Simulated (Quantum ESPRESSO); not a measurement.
# BaLiF3 (Pm-3m): zone-centre phonons

Aim: the zone-centre modes of BaLiF3 (Pm-3m).

Main program and level: Quantum ESPRESSO 7.5; DFT LDA, scalar-relativistic, plane waves, GBRV ultrasoft pseudopotentials.

## 1. Set-up

The structure is cubic, space group Pm-3m (No. 221). The conventional cell has a = 3.989 Å, b = 3.989 Å, c = 3.989 Å, α = 90.00°, β = 90.00°, γ = 90.00°. Nearest to Ba lie 12 F at 2.82 Å. Nearest to Li lie 6 F at 1.99 Å. Nearest to F lie 2 Li at 1.99 Å and 4 Ba at 2.82 Å. Farther neighbours and most contacts between anions are not listed.

## 2. A probe with smearing

Before anything dear is run, a loose run with smearing shows whether this is a metal and how far the cell is from rest.

Input file probe.in:

```
&control
   calculation = 'scf'
   prefix = 'x'
   outdir = './tmp'
   pseudo_dir = './pseudo'
   tprnfor = .true.
   tstress = .true.
   verbosity = 'high'
/
&system
   ibrav = 1
   celldm(1) = 7.53732693
   nat = 5
   ntyp = 3
   ecutwfc = 55.0
   ecutrho = 440.0
   occupations = 'smearing'
   smearing = 'gaussian'
   degauss = 0.01
/
&electrons
   conv_thr = 1.0d-07
   mixing_beta = 0.7
   electron_maxstep = 100
/
ATOMIC_SPECIES
 Ba    137.3270  Ba.upf
 Li      6.9400  Li.upf
 F      18.9984  F.upf
ATOMIC_POSITIONS crystal
 Ba     0.000000000   0.000000000   0.000000000
 Li     0.500000000   0.500000000   0.500000000
 F      0.000000000   0.500000000   0.500000000
 F      0.500000000   0.500000000   0.000000000
 F      0.500000000   0.000000000   0.500000000
K_POINTS automatic
 4 4 4 0 0 0
```

Launch:

```sh
$ OMP_NUM_THREADS=1 mpirun -n 4 pw.x -nk 4 -in probe.in > probe.out
```

Log:

```text
[banners, grids, parts of the stress and lines that vanish by symmetry left out]
Program PWSCF v.7.5
     bravais-lattice index     =            1
     lattice parameter (alat)  =       7.5373  a.u.
[...]
kinetic-energy cutoff     =      55.0000  Ry
     charge density cutoff     =     440.0000  Ry
     scf convergence threshold =      1.0E-07
[...]
Exchange-correlation=  SLA  PZ   NOGX NOGC
                           (   1   1   0   0   0   0   0)
[...]
48 Sym. Ops., with inversion, found
[...]
(     0          1          0      )
                  (     0          0          1      )
[...]
(  0.0000000  1.0000000  0.0000000 )
                  (  0.0000000  0.0000000  1.0000000 )
[...]
(     0         -1          0      )
                  (     0          0          1      )
[...]
( -1.0000000  0.0000000  0.0000000 )
                  (  0.0000000  1.0000000  0.0000000 )
[...]
number of k points=    10  Gaussian smearing, width (Ry)=  0.0100
[...]
End of self-consistent calculation
[...]
the Fermi energy is     7.7456 ev
!    total energy              =    -231.15250946 Ry
[...]
convergence has been achieved in   7 iterations
[...]
atom    1 type  1   force =     0.00000000    0.00000000    0.00000000
     atom    2 type  2   force =     0.00000000    0.00000000    0.00000000
     atom    3 type  3   force =     0.00000000    0.00000000    0.00000000
     atom    4 type  3   force =     0.00000000    0.00000000    0.00000000
     atom    5 type  3   force =     0.00000000    0.00000000    0.00000000
[...]
Total force =     0.000000     Total SCF correction =     0.000000
[...]
total   stress  (Ry/bohr**3)                   (kbar)     P=      -53.17
[...]
XML data file, charge density, pseudopotentials, collected wavefunctions

   JOB DONE.
```

It took 5.9 s on 4 MPI ranks of Arm Neoverse V2, shared host.

This step gave:

- volume per atom: 12.69 Å³
- pressure: -5.317 GPa
- gap on the k-mesh: 6.545 eV

A gap of 6.5 eV opens on this mesh, so the crystal is taken as an insulator; the start stands at -5.3 GPa.

## 3. Relaxing the cell and atoms

The relaxation runs at a cutoff a fifth above that of the response, since stress converges more slowly with the basis than frequencies do. Forces and stress are brought to rest with tight thresholds.

Input file relax.in:

```
&control
   calculation = 'vc-relax'
   prefix = 'x'
   outdir = './tmp'
   pseudo_dir = './pseudo'
   tprnfor = .true.
   tstress = .true.
   forc_conv_thr = 2.0d-05
   etot_conv_thr = 1.0d-07
   nstep = 40
/
&system
   ibrav = 1
   celldm(1) = 7.53732693
   nat = 5
   ntyp = 3
   ecutwfc = 66
   ecutrho = 528.0
   occupations = 'fixed'
   nbnd = 19
/
&electrons
   conv_thr = 1.0d-11
   mixing_beta = 0.7
   electron_maxstep = 100
/
&ions
/
&cell
   press_conv_thr = 0.2
/
ATOMIC_SPECIES
 Ba    137.3270  Ba.upf
 Li      6.9400  Li.upf
 F      18.9984  F.upf
ATOMIC_POSITIONS crystal
 Ba     0.000000000   0.000000000   0.000000000
 Li     0.500000000   0.500000000   0.500000000
 F      0.000000000   0.500000000   0.500000000
 F      0.500000000   0.500000000   0.000000000
 F      0.500000000   0.000000000   0.500000000
K_POINTS automatic
 6 6 6 0 0 0
```

Launch:

```sh
$ OMP_NUM_THREADS=1 mpirun -n 4 pw.x -nk 4 -in relax.in > relax.out
```

Log:

```text
[banners, grids, parts of the stress and lines that vanish by symmetry left out]
[banner, memory and clock lines left out]
Program PWSCF v.7.5

[...]
kinetic-energy cutoff     =      66.0000  Ry
     charge density cutoff     =     528.0000  Ry
     scf convergence threshold =      1.0E-11
[...]
energy convergence thresh.=      1.0E-07
     force convergence thresh. =      2.0E-05
     press convergence thresh. =      2.0E-01
     Exchange-correlation=  SLA  PZ   NOGX NOGC
                           (   1   1   0   0   0   0   0)
[...]
48 Sym. Ops., with inversion, found
[...]
number of k points=    20
[...]
End of self-consistent calculation
[...]
highest occupied, lowest unoccupied level (ev):     4.5312   11.0762
!    total energy              =    -231.15266251 Ry
[...]
convergence has been achieved in  12 iterations
[...]
atom    1 type  1   force =     0.00000000    0.00000000    0.00000000
     atom    2 type  2   force =     0.00000000    0.00000000    0.00000000
     atom    3 type  3   force =     0.00000000    0.00000000    0.00000000
     atom    4 type  3   force =     0.00000000    0.00000000    0.00000000
     atom    5 type  3   force =     0.00000000    0.00000000    0.00000000
     Total force =     0.000000     Total SCF correction =     0.000000
[...]
total   stress  (Ry/bohr**3)                   (kbar)     P=      -52.77
[...]
number of bfgs steps    =   0
[...]
CELL_PARAMETERS (alat=  7.53732693)
[...]
ATOMIC_POSITIONS (crystal)
Ba               0.0000000000        0.0000000000        0.0000000000
Li               0.5000000000        0.5000000000        0.5000000000
F                0.0000000000        0.5000000000        0.5000000000
F                0.5000000000        0.5000000000        0.0000000000
[...]
New effective cutoffs (rho, wfc):  536.31   67.20
[...]
End of self-consistent calculation
[...]
highest occupied, lowest unoccupied level (ev):     4.8403   11.4243
!    total energy              =    -231.15600894 Ry
[...]
convergence has been achieved in   7 iterations
[...]
atom    1 type  1   force =     0.00000000    0.00000000    0.00000000
     atom    2 type  2   force =     0.00000000    0.00000000    0.00000000
     atom    3 type  3   force =     0.00000000    0.00000000    0.00000000
     atom    4 type  3   force =     0.00000000    0.00000000    0.00000000
     atom    5 type  3   force =     0.00000000    0.00000000    0.00000000
     Total force =     0.000000     Total SCF correction =     0.000000
[...]
total   stress  (Ry/bohr**3)                   (kbar)     P=      -33.34
[...]
number of bfgs steps    =   1
[...]
CELL_PARAMETERS (alat=  7.53732693)
[...]
ATOMIC_POSITIONS (crystal)
[...]
New effective cutoffs (rho, wfc):  551.17   69.06
[...]
End of self-consistent calculation
[...]
highest occupied, lowest unoccupied level (ev):     5.3318   11.9686
!    total energy              =    -231.15787776 Ry
[...]
convergence has been achieved in   9 iterations
[...]
atom    1 type  1   force =     0.00000000    0.00000000    0.00000000
     atom    2 type  2   force =     0.00000000    0.00000000    0.00000000
     atom    3 type  3   force =     0.00000000    0.00000000    0.00000000
     atom    4 type  3   force =     0.00000000    0.00000000    0.00000000
[...]
Total force =     0.000000     Total SCF correction =     0.000000
[...]
total   stress  (Ry/bohr**3)                   (kbar)     P=        1.63
[...]
number of bfgs steps    =   2
[...]
CELL_PARAMETERS (alat=  7.53732693)
[...]
ATOMIC_POSITIONS (crystal)
[...]
New effective cutoffs (rho, wfc):  550.49   68.97
[...]
End of self-consistent calculation
[...]
highest occupied, lowest unoccupied level (ev):     5.3087   11.9433
!    total energy              =    -231.15788159 Ry
[...]
convergence has been achieved in   7 iterations
[...]
Total force =     0.000000     Total SCF correction =     0.000000
[...]
total   stress  (Ry/bohr**3)                   (kbar)     P=       -0.13
[...]
number of bfgs steps    =   3
[...]
CELL_PARAMETERS (alat=  7.53732693)
[...]
ATOMIC_POSITIONS (crystal)
[...]
New effective cutoffs (rho, wfc):  550.54   68.98
[...]
End of self-consistent calculation
[...]
highest occupied, lowest unoccupied level (ev):     5.3103   11.9451
!    total energy              =    -231.15788161 Ry
[...]
convergence has been achieved in   5 iterations
[...]
atom    3 type  3   force =     0.00000000    0.00000000    0.00000000
     atom    4 type  3   force =     0.00000000    0.00000000    0.00000000
     atom    5 type  3   force =     0.00000000    0.00000000    0.00000000
     Total force =     0.000000     Total SCF correction =     0.000000
[...]
total   stress  (Ry/bohr**3)                   (kbar)     P=       -0.00
[...]
bfgs converged in   5 scf cycles and   4 bfgs steps
[...]
End of BFGS Geometry Optimization
     Final enthalpy           =    -231.1578816085 Ry
     File ./tmp/x.bfgs deleted, as requested
[...]
CELL_PARAMETERS (alat=  7.53732693)
[...]
ATOMIC_POSITIONS (crystal)
[...]
F                0.5000000000        0.5000000000        0.0000000000
F                0.5000000000        0.0000000000        0.5000000000
[...]
Final scf calculation at the relaxed structure.
[...]
kinetic-energy cutoff     =      66.0000  Ry
     charge density cutoff     =     528.0000  Ry
     scf convergence threshold =      1.0E-13
[...]
press convergence thresh. =      2.0E-01
     Exchange-correlation=  SLA  PZ   NOGX NOGC
                           (   1   1   0   0   0   0   0)
[...]
48 Sym. Ops., with inversion, found
[...]
number of k points=    20
[...]
End of self-consistent calculation
[...]
highest occupied, lowest unoccupied level (ev):     5.3103   11.9451
!    total energy              =    -231.15784838 Ry
[...]
convergence has been achieved in  13 iterations
[...]
atom    1 type  1   force =     0.00000000    0.00000000    0.00000000
     atom    2 type  2   force =     0.00000000    0.00000000    0.00000000
     atom    3 type  3   force =     0.00000000    0.00000000    0.00000000
     atom    4 type  3   force =     0.00000000    0.00000000    0.00000000
     atom    5 type  3   force =     0.00000000    0.00000000    0.00000000
     Total force =     0.000000     Total SCF correction =     0.000000
[...]
total   stress  (Ry/bohr**3)                   (kbar)     P=        0.02
[...]
XML data file, charge density, pseudopotentials, collected wavefunctions
```

It took 53 s on 4 MPI ranks; 3.5 min of CPU time.

Relaxation path:

| step | energy less that of the first step (eV) | largest force (eV/Å) | pressure (GPa) | volume (Å³) |
| --- | --- | --- | --- | --- |
| 1 | 0.0000 | 0.0000 | -5.28 | 63.45 |
| 2 | -0.0455 | 0.0000 | -3.33 | 61.76 |
| 3 | -0.0710 | 0.0000 | 0.16 | 59.28 |
| 4 | -0.0710 | 0.0000 | -0.01 | 59.39 |
| 5 | -0.0710 | 0.0000 | 0.00 | 59.38 |
| 6 | -0.0706 | 0.0000 | 0.00 | 59.38 |

| conventional cell, symmetrised | before | after | change |
| --- | --- | --- | --- |
| a (Å) | 3.989 | 3.901 | -2.2 % |
| b (Å) | 3.989 | 3.901 | -2.2 % |
| c (Å) | 3.989 | 3.901 | -2.2 % |
| volume (Å³/atom) | 12.69 | 11.88 | -6.4 % |

The relaxed structure:

```
CELL_PARAMETERS angstrom
3.90142 0.00000 0.00000
0.00000 3.90142 0.00000
0.00000 0.00000 3.90142
ATOMIC_POSITIONS crystal
Ba 0.00000 0.00000 0.00000
Li 0.50000 0.50000 0.50000
F 0.00000 0.50000 0.50000
F 0.50000 0.50000 0.00000
F 0.50000 0.00000 0.50000
```

The last row of the table of steps is pw.x's closing run on a basis chosen anew for the final cell, so its energy can jump.

Numbers from this step:

```
volume per atom   : 11.88 Å³
pressure          : 0.002 GPa
gap on the k-mesh : 6.635 eV
```

The volume changes by -6.4 % from the cell with which this run began.

## 4. Self-consistent run for the response

The response is built on this ground state, so it is converged far tighter than an energy would need. With a gap, occupations are fixed, which also allows the response to an electric field.

Input file scf.in:

```
&control
   calculation = 'scf'
   prefix = 'x'
   outdir = './tmp'
   pseudo_dir = './pseudo'
   tprnfor = .true.
   tstress = .true.
/
&system
   ibrav = 1
   celldm(1) = 7.37261996
   nat = 5
   ntyp = 3
   ecutwfc = 55.0
   ecutrho = 440.0
   occupations = 'fixed'
   nbnd = 19
/
&electrons
   conv_thr = 1.0d-12
   mixing_beta = 0.7
   electron_maxstep = 100
/
ATOMIC_SPECIES
 Ba    137.3270  Ba.upf
 Li      6.9400  Li.upf
 F      18.9984  F.upf
ATOMIC_POSITIONS crystal
 Ba     0.000000000   0.000000000   0.000000000
 Li     0.500000000   0.500000000   0.500000000
 F      0.000000000   0.500000000   0.500000000
 F      0.500000000   0.500000000   0.000000000
 F      0.500000000   0.000000000   0.500000000
K_POINTS automatic
 8 8 8 0 0 0
```

Launch:

```sh
$ OMP_NUM_THREADS=1 mpirun -n 4 pw.x -nk 4 -in scf.in > scf.out
```

Log:

```text
[banners, grids, parts of the stress and lines that vanish by symmetry left out]
[banner, memory and clock lines left out]
Program PWSCF v.7.5

[...]
kinetic-energy cutoff     =      55.0000  Ry
     charge density cutoff     =     440.0000  Ry
     scf convergence threshold =      1.0E-12
[...]
Exchange-correlation=  SLA  PZ   NOGX NOGC
                           (   1   1   0   0   0   0   0)
[...]
48 Sym. Ops., with inversion, found
[...]
number of k points=    35
[...]
End of self-consistent calculation
[...]
highest occupied, lowest unoccupied level (ev):     5.3103   11.9451
!    total energy              =    -231.15770167 Ry
[...]
convergence has been achieved in  14 iterations
[...]
atom    1 type  1   force =     0.00000000    0.00000000    0.00000000
     atom    2 type  2   force =     0.00000000    0.00000000    0.00000000
     atom    3 type  3   force =     0.00000000    0.00000000    0.00000000
     atom    4 type  3   force =     0.00000000    0.00000000    0.00000000
     atom    5 type  3   force =     0.00000000    0.00000000    0.00000000
     Total force =     0.000000     Total SCF correction =     0.000000
[...]
total   stress  (Ry/bohr**3)                   (kbar)     P=       -0.18
[...]
XML data file, charge density, pseudopotentials, collected wavefunctions
```

Elapsed: 14 s, on 4 MPI ranks; 57 s of CPU time.

This step gave:

```yaml
pressure: -0.018 GPa
```

The cell stands at -0.018 GPa, close enough for phonons.

[end of part 1 of 4]

[Host names and launcher messages were left out of these logs when they were recorded.]

[Logs are printed without paths, hosts, clocks, repeated set-up lines and the standing remarks that a program may print on its own settings, such as how far it seeks lower states.]

[Hosts, paths, dates, database ids (printed as entryN), source tags and the programs' standing remarks are cut or masked in the printed files.]
